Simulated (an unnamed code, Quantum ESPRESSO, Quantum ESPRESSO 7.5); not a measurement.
**1T-ZnF2, 1 layer: response to a perpendicular field**

Aim: how 1T-ZnF2, 1 layer screens a field along its normal, and what the field does to its bands.

Main program and level: Quantum ESPRESSO 7.5; plane-wave DFT, RPBE, GBRV ultrasoft pseudopotentials made under PBE (geometry and cross-check by the unnamed code with PAW datasets; geometry under PBE).

This is a report of a sequence of runs, with most program output left out.

## (1) Starting point

The cell holds 3 atoms: 2 F and 1 Zn. Its edges and angles: a = 2.439 Å, b = 2.439 Å, c = 19.075 Å, α = 90.0°, β = 90.0°, γ = 120.0°. It derives from ZnF2. Vacuum lies along c.

Coordinates:

```cif
data_structure
_symmetry_space_group_name_H-M 'P 1'
_symmetry_Int_Tables_number 1
_cell_length_a 2.4389
_cell_length_b 2.4389
_cell_length_c 19.0749
_cell_angle_alpha 90.000
_cell_angle_beta 90.000
_cell_angle_gamma 120.000
_cell_volume 98.26
loop_
_atom_site_label
_atom_site_type_symbol
_atom_site_fract_x
_atom_site_fract_y
_atom_site_fract_z
_atom_site_occupancy
F1 F 0.66667 0.33333 0.44561 1
Zn2 Zn 0.00000 0.00000 0.50000 1
F3 F 0.33333 0.66667 0.55439 1
```

This sheet is a model structure: its symmetry is held, and its stability is not tested here.

## (2) Geometry from the unnamed code

The geometry comes first, from a plane-wave PAW code, so that the later runs on this slab share one structure.

The input, input.yaml:

```yaml
crystal:
  lattice:
    - [2.438894, 0.0, 0.0]
    - [-1.219447, 2.1121441611, 0.0]
    - [0.0, 0.0, 19.0748651544]
  atoms:
    - { symbol: F, position: [0.6666666667, 0.3333333333, 0.4456125866] }
    - { symbol: Zn, position: [0.0, 0.0, 0.5] }
    - { symbol: F, position: [0.3333333333, 0.6666666667, 0.5543874134] }
kpoints:
  mp_grid: { grid: [12, 12, 1] }
hamiltonian:
  xc: pbe
scf:
  occupations: { method: fermi_dirac, width: 0.05 }
  convergence: { dr2_threshold: 1.0e-08 }
efield:
  axis: 3
  dipole_correction: true
  ramp_position: 0.97
  ramp_width: 0.04
relax:
  f_tol: 0.01
  cell: { fix: [c, alpha, beta] }
output:
  write_potential: true
  write_density: true
  volumetric_format: npy
```

Run with:

```console
$ dft run input.yaml --threads 2 --pin off --max-ram 4096MiB --backend cpu --events-out ev --progress --plain --runs-dir out
```

Elapsed: 40 s, on 2 threads of Arm Neoverse V2, shared host; peak memory 0.39 GiB; 78 s of CPU time.

The steps of the relaxation:

```
step  energy less that of the first step (eV)  largest force component (eV/Å)  pressure (GPa)  volume (Å³)
   1                                   0.0000                          8.9191           39.90        98.26
   2                                  -2.8037                          4.5785           21.54       108.09
   3                                  -4.2736                          1.7076            9.42       118.37
   4                                  -4.7772                          0.3437            2.07       129.13
   5                                  -4.8181                          0.0096           -0.56       134.21
  6*                                  -5.3216                          0.1127            3.82       134.21
   7                                  -5.5744                          0.1174            1.86       144.58
   8                                  -5.6805                          0.1071            0.17       156.44
   9                                  -5.6777                          0.0246           -0.18       159.62
  10                                  -5.6791                          0.0093           -0.05       159.19
 11*                                  -5.7878                          0.0170            0.67       159.19
  12                                  -5.7997                          0.0033            0.25       163.51
  13                                  -5.7983                          0.0170           -0.03       166.25
  14                                  -5.7984                          0.0008            0.01       166.23
 15*                                  -5.8098                          0.0009            0.03       166.23
  16                                  -5.8094                          0.0001            0.00       166.63
 17*                                  -5.8099                          0.0001            0.00       166.63
```

Relaxation steps marked * repeat the geometry before them on a plane-wave basis chosen anew for their cell, so energy and pressure can jump there.

Forces are held to the 6 operations that the run works with; a distortion that breaks them can't arise in this run.

```
cell as run  before  after   change
      a (Å)   2.439  3.176  +30.2 %
      b (Å)   2.439  3.176  +30.2 %
```

The atoms that moved most (Å, along periodic axes as changes of fractional coordinates times the final cell, across vacuum about the mean position):

```
atom     dx     dy      dz  length
  F3  0.000  0.000  -0.059   0.059
  F1  0.000  0.000   0.059   0.059
```

The relaxed structure:

```cif
data_structure
_symmetry_space_group_name_H-M 'P 1'
_symmetry_Int_Tables_number 1
_cell_length_a 3.1760
_cell_length_b 3.1760
_cell_length_c 19.0749
_cell_angle_alpha 90.000
_cell_angle_beta 90.000
_cell_angle_gamma 120.000
_cell_volume 166.63
loop_
_atom_site_label
_atom_site_type_symbol
_atom_site_fract_x
_atom_site_fract_y
_atom_site_fract_z
_atom_site_occupancy
F1 F 0.66667 0.33333 0.44870 1
Zn2 Zn 0.00000 0.00000 0.50000 1
F3 F 0.33333 0.66667 0.55130 1
```

This step gave:

```
free energy                                                      : -4936.8927 eV
Fermi energy                                                     : -4.143 eV
gap by band count                                                : 4.542 eV
symmetry operations                                              : 6
dipole along the normal                                          : 1.80e-5 e·Å
vacuum level at the upper face over a Fermi level inside the gap : 6.706 eV
vacuum level at the lower face over a Fermi level inside the gap : 6.706 eV
```

## (3) SCF with pw.x: no field

The zero-field run is the reference. tefield and dipfield are on already, so that all runs share k-points and boundary.

Level of this step: plane-wave DFT, RPBE, GBRV ultrasoft pseudopotentials made under PBE (Quantum ESPRESSO 7.5). input_dft overrides the functional of the files.

The input, f0.in:

```
&control
  prefix = 'f0'
  outdir = './out'
  pseudo_dir = './pseudo'
  calculation = 'scf'
  tprnfor = .true.
  tefield = .true.
  dipfield = .true.
/
&system
  ibrav = 0
  nat = 3
  ntyp = 2
  ecutwfc = 40
  ecutrho = 200
  input_dft = 'rpbe'
  occupations = 'smearing'
  smearing = 'fd'
  degauss = 0.004
  edir = 3
  emaxpos = 0.97
  eopreg = 0.04
  eamp = 0.0
/
&electrons
  conv_thr = 1e-09
  mixing_beta = 0.4
  electron_maxstep = 120
  mixing_mode = 'plain'
/
ATOMIC_SPECIES
  F   18.9984  f_pbe_v1.4.uspp.F.UPF
  Zn  65.3800  zn_pbe_v1.uspp.F.UPF
CELL_PARAMETERS angstrom
  3.17604392247572 0.00000000000000 0.00000000000000
  -1.58802196123786 2.75053472039915 0.00000000000000
  0.00000000000000 0.00000000000000 19.07486515440000
ATOMIC_POSITIONS crystal
  F   0.666666666667 0.333333333333 0.448697117197
  Zn  0.000000000000 0.000000000000 0.500000271217
  F   0.333333333333 0.666666666667 0.551302611587
K_POINTS automatic
  12 12 1 0 0 0
```

Run with:

```console
$ OMP_NUM_THREADS=1 mpirun -n 2 pw.x -nk 2 -in f0.in > f0.out
```

Numbers from this step:

```
free energy                          : -7607.6478 eV
Fermi energy                         : -2.986 eV
dipole along the normal              : 0 e·Å
valence top, on the run's zero       : -6.167 eV
conduction bottom, on the run's zero : -1.479 eV
gap by band count                    : 4.687 eV
```

The run needed 10 iterations to bring the estimated error under 1e-09 Ry; the largest force on any atom, held or free, is 0.26 eV/Å.

## (4) Potential by pp.x

The vacuum level is read from the electrostatic potential (plot_num = 11), averaged over planes.

The input, f0.pot.in:

```
&inputpp
  prefix = 'f0'
  outdir = './out'
  filplot = 'f0.pot.dat'
  plot_num = 11
/
```

Run with:

```console
$ OMP_NUM_THREADS=1 mpirun -n 2 pp.x -in f0.pot.in > f0.pot.out
```

This step gave:

| Quantity | Value |
| --- | --- |
| slope of the potential above | 1.04e-5 eV/Å |
| upper vacuum line continued to the top atoms, over the valence top | 8.960 eV |
| slope of the potential below | -4.08e-6 eV/Å |
| lower vacuum line continued to the bottom atoms, over the valence top | 8.960 eV |
| vacuum level at the upper face over the valence top of the mesh | 8.960 eV |
| vacuum level at the lower face over the valence top of the mesh | 8.960 eV |

The vacuum is flat to 0.1 meV/Å, so its level is well defined. Inside the slab the curve depends on the local part of the pseudopotentials; only the vacuum level has a meaning of its own.

## (5) Band structure: no field

A bands run reads the converged density and follows the path given under K_POINTS.

f0.bands.in is the input of step 3 with these lines changed:

```diff
@@ -1,7 +1,6 @@
 &control
-  prefix = 'f0'
+  prefix = 'f0.bands'
   outdir = './out'
   pseudo_dir = './pseudo'
-  calculation = 'scf'
-  tprnfor = .true.
+  calculation = 'bands'
   tefield = .true.
@@ -23,8 +22,9 @@
   eamp = 0.0
+  nbnd = 23
 /
 &electrons
-  conv_thr = 1e-09
+  conv_thr = 1e-07
   mixing_beta = 0.4
   electron_maxstep = 120
-  mixing_mode = 'plain'
+  mixing_mode = 'local-TF'
 /
@@ -41,3 +41,7 @@
   F   0.333333333333 0.666666666667 0.551302611587
-K_POINTS automatic
-  12 12 1 0 0 0
+K_POINTS crystal_b
+4
+  0.0000000000 0.0000000000 0.0000000000 14
+  0.5000000000 0.0000000000 0.0000000000 14
+  0.3333333333 0.3333333333 0.0000000000 14
+  0.0000000000 0.0000000000 0.0000000000 1
```

Run with:

```console
$ cp -r out/f0.save out/f0.bands.save
$ cp out/f0.xml out/f0.bands.xml
$ OMP_NUM_THREADS=1 mpirun -n 2 pw.x -nk 2 -in f0.bands.in > f0.bands.out
```

Band numbers count within the set of bands kept for display. The electronic bands at the labelled points (eV, zero at the highest filled level of the SCF mesh; v1 is the highest filled band, c1 the lowest empty one):

```
  point     v4     v3     v2     v1    c1
      Γ  -1.43  -1.13   0.00   0.00  4.69
halfway  -1.61  -1.01  -0.55  -0.07  6.44
      M  -2.28  -1.50  -0.33  -0.03  8.55
halfway  -1.88  -1.60  -0.32  -0.20  8.78
      K  -1.88  -1.88  -0.31  -0.31  9.06
halfway  -1.66  -1.06  -0.48  -0.20  6.90
      Γ  -1.43  -1.13   0.00   0.00  4.69
```

Along this path the valence top lies at Γ and the conduction bottom at Γ. The valence levels at Γ and M lie only 0.03 eV apart, so strain, functional or spin-orbit coupling can change their order.

## (6) SCF with pw.x: field 0.1 V/Å

eamp is the field in Hartree atomic units (1 a.u. = 51.42 V/Å). With dipfield on, it is the field in the vacuum beside an isolated sheet. The run starts from the density of the one before.

f1.in is the input of step 3 with these lines changed:

```diff
@@ -1,3 +1,3 @@
 &control
-  prefix = 'f0'
+  prefix = 'f1'
   outdir = './out'
@@ -22,3 +22,3 @@
   eopreg = 0.04
-  eamp = 0.0
+  eamp = 0.00194469
 /
@@ -29,2 +29,3 @@
   mixing_mode = 'plain'
+  startingpot = 'file'
 /
```

Run with:

```console
$ cp -r out/f0.save out/f1.save
$ OMP_NUM_THREADS=1 mpirun -n 2 pw.x -nk 2 -in f1.in > f1.out
```

Read from the output:

```
free energy                          : -7607.6483 eV
Fermi energy                         : -3.052 eV
dipole along the normal              : 0.01108 e·Å
valence top, on the run's zero       : -6.150 eV
conduction bottom, on the run's zero : -1.464 eV
gap by band count                    : 4.686 eV
```

The dipole goes from 0.0000 to 0.0111 e Å, 0.1108 e Å per V/Å.

## (7) Electrostatic potential

The input, f1.pot.in:

```
&inputpp
  prefix = 'f1'
  outdir = './out'
  filplot = 'f1.pot.dat'
  plot_num = 11
/
```

Run with:

```console
$ OMP_NUM_THREADS=1 mpirun -n 2 pp.x -in f1.pot.in > f1.pot.out
```

Numbers from this step:

```
slope of the potential above                                          : 0.1000 eV/Å
upper vacuum line continued to the top atoms, over the valence top    : 8.943 eV
slope of the potential below                                          : 0.10000 eV/Å
lower vacuum line continued to the bottom atoms, over the valence top : 8.977 eV
```

The slope in the vacuum is 0.100 eV/Å for an applied 0.10 V/Å, as it should be.

## (8) Ground state: field 0.2 V/Å

f2.in is the input of step 6 with these lines changed:

```diff
@@ -1,3 +1,3 @@
 &control
-  prefix = 'f1'
+  prefix = 'f2'
   outdir = './out'
@@ -22,3 +22,3 @@
   eopreg = 0.04
-  eamp = 0.00194469
+  eamp = 0.00388938
 /
```

Run with:

```console
$ cp -r out/f0.save out/f2.save
$ OMP_NUM_THREADS=1 mpirun -n 2 pw.x -nk 2 -in f2.in > f2.out
```

Numbers from this step:

| Quantity | Value |
| --- | --- |
| free energy | -7607.6500 eV |
| Fermi energy | -3.249 eV |
| dipole along the normal | 0.02215 e·Å |
| valence top, on the run's zero | -6.132 eV |
| conduction bottom, on the run's zero | -1.451 eV |
| gap by band count | 4.682 eV |

The dipole goes from 0.0000 to 0.0222 e Å, 0.1108 e Å per V/Å.

## (9) Potential by pp.x

The input, f2.pot.in:

```
&inputpp
  prefix = 'f2'
  outdir = './out'
  filplot = 'f2.pot.dat'
  plot_num = 11
/
```

Run with:

```console
$ OMP_NUM_THREADS=1 mpirun -n 2 pp.x -in f2.pot.in > f2.pot.out
```

Numbers from this step:

| Item | Value |
| --- | --- |
| slope of the potential above | 0.2000 eV/Å |
| upper vacuum line continued to the top atoms, over the valence top | 8.926 eV |
| slope of the potential below | 0.2000 eV/Å |
| lower vacuum line continued to the bottom atoms, over the valence top | 8.993 eV |

The slope in the vacuum is 0.200 eV/Å for an applied 0.20 V/Å, as it should be.

## (10) Band structure: field 0.2 V/Å

f2.bands.in is the input of step 5 with these lines changed:

```diff
@@ -1,3 +1,3 @@
 &control
-  prefix = 'f0.bands'
+  prefix = 'f2.bands'
   outdir = './out'
@@ -21,3 +21,3 @@
   eopreg = 0.04
-  eamp = 0.0
+  eamp = 0.00388938
   nbnd = 23
```

Run with:

```console
$ cp -r out/f2.save out/f2.bands.save
$ cp out/f2.xml out/f2.bands.xml
$ OMP_NUM_THREADS=1 mpirun -n 2 pw.x -nk 2 -in f2.bands.in > f2.bands.out
```

Band numbers count within the set of bands kept for display. The electronic bands at the labelled points (eV, zero at the highest filled level of the SCF mesh; v1 is the highest filled band, c1 the lowest empty one):

```
  point     v4     v3     v2     v1    c1
      Γ  -1.43  -1.13   0.00   0.00  4.68
halfway  -1.61  -1.01  -0.55  -0.07  6.43
      M  -2.28  -1.50  -0.33  -0.03  8.55
halfway  -1.89  -1.60  -0.32  -0.20  8.78
      K  -1.89  -1.87  -0.32  -0.30  9.05
halfway  -1.66  -1.06  -0.48  -0.20  6.89
      Γ  -1.43  -1.13   0.00   0.00  4.68
```

Upper empty bands that drop with the field can be states of the vacuum, held by the sawtooth; they depend on the cell's width.

Along this path the valence top lies at Γ and the conduction bottom at Γ. The valence levels at Γ and M lie only 0.03 eV apart, so strain, functional or spin-orbit coupling can change their order.

## (11) Ground state: field -0.2 V/Å

f3.in is the input of step 8 with these lines changed:

```diff
@@ -1,3 +1,3 @@
 &control
-  prefix = 'f2'
+  prefix = 'f3'
   outdir = './out'
@@ -22,3 +22,3 @@
   eopreg = 0.04
-  eamp = 0.00388938
+  eamp = -0.00388938
 /
```

Run with:

```console
$ cp -r out/f0.save out/f3.save
$ OMP_NUM_THREADS=1 mpirun -n 2 pw.x -nk 2 -in f3.in > f3.out
```

This step gave:

- Fermi energy: -3.294 eV
- dipole along the normal: -0.02213 e·Å
- valence top, on the run's zero: -6.199 eV
- conduction bottom, on the run's zero: -1.518 eV

The dipole goes from 0.0000 to -0.0221 e Å, 0.1107 e Å per V/Å.

## (12) Electrostatic potential

The input, f3.pot.in:

```
&inputpp
  prefix = 'f3'
  outdir = './out'
  filplot = 'f3.pot.dat'
  plot_num = 11
/
```

Run with:

```console
$ OMP_NUM_THREADS=1 mpirun -n 2 pp.x -in f3.pot.in > f3.pot.out
```

Read from the output:

```
slope of the potential above                                          : -0.2000 eV/Å
upper vacuum line continued to the top atoms, over the valence top    : 8.993 eV
slope of the potential below                                          : -0.2000 eV/Å
lower vacuum line continued to the bottom atoms, over the valence top : 8.926 eV
```

The slope in the vacuum is -0.200 eV/Å for an applied -0.20 V/Å, as it should be.

Each curve counts from the valence top of its own run.

The runs together. Potential energy against z:

```
z (Å)  potential at 0 V/Å (eV)  potential at 0.1 V/Å (eV)  potential at 0.2 V/Å (eV)  potential at -0.2 V/Å (eV)
    0                     8.96                       8.54                       8.12                        9.80
    1                     8.96                       8.22                       7.48                        10.4
    2                     8.96                       8.32                       7.68                        10.2
    3                     8.96                       8.42                       7.88                        10.0
    4                     8.96                       8.52                       8.08                        9.84
    5                     8.96                       8.62                       8.28                        9.64
    6                     8.96                       8.72                       8.48                        9.44
    7                     8.91                       8.76                       8.62                        9.19
    8                     6.26                       6.20                       6.14                        6.37
    9                    -3.80                      -3.82                      -3.83                       -3.77
   10                    -4.15                      -4.14                      -4.13                       -4.18
   11                     5.26                       5.31                       5.36                        5.15
   12                     8.89                       9.02                       9.15                        8.62
   13                     8.96                       9.19                       9.42                        8.49
   14                     8.96                       9.29                       9.62                        8.30
   15                     8.96                       9.39                       9.82                        8.10
   16                     8.96                       9.49                       10.0                        7.90
   17                     8.96                       9.59                       10.2                        7.70
   18                     8.96                       9.69                       10.4                        7.50
```

## (13) Bands along a path: field -0.2 V/Å

f3.bands.in is the input of step 10 with these lines changed:

```diff
@@ -1,3 +1,3 @@
 &control
-  prefix = 'f2.bands'
+  prefix = 'f3.bands'
   outdir = './out'
@@ -21,3 +21,3 @@
   eopreg = 0.04
-  eamp = 0.00388938
+  eamp = -0.00388938
   nbnd = 23
```

Run with:

```console
$ cp -r out/f3.save out/f3.bands.save
$ cp out/f3.xml out/f3.bands.xml
$ OMP_NUM_THREADS=1 mpirun -n 2 pw.x -nk 2 -in f3.bands.in > f3.bands.out
```

Band numbers count within the set of bands kept for display. Electronic bands along the path, in eV, zero at the highest filled level of the SCF mesh; v1 is the highest filled band, c1 the lowest empty one:

(Unchanged from step 10.)

Upper empty bands that drop with the field can be states of the vacuum, held by the sawtooth; they depend on the cell's width.

Along this path the valence top lies at Γ and the conduction bottom at Γ. The valence levels at Γ and M lie only 0.03 eV apart, so strain, functional or spin-orbit coupling can change their order.

[end of part 1 of 2]

[Logs are printed without paths, hosts, clocks, repeated set-up lines and the standing remarks that a program may print on its own settings, such as how far it seeks lower states.]

[Hosts, paths, dates, database ids (printed as entryN), source tags and the programs' standing remarks are cut or masked in the printed files.]

[Maps of the electrostatic potential energy from the unnamed code leave out the sawtooth potential of an applied field or a dipole correction, so their vacuum need not be flat; planar profiles and work functions include it.]
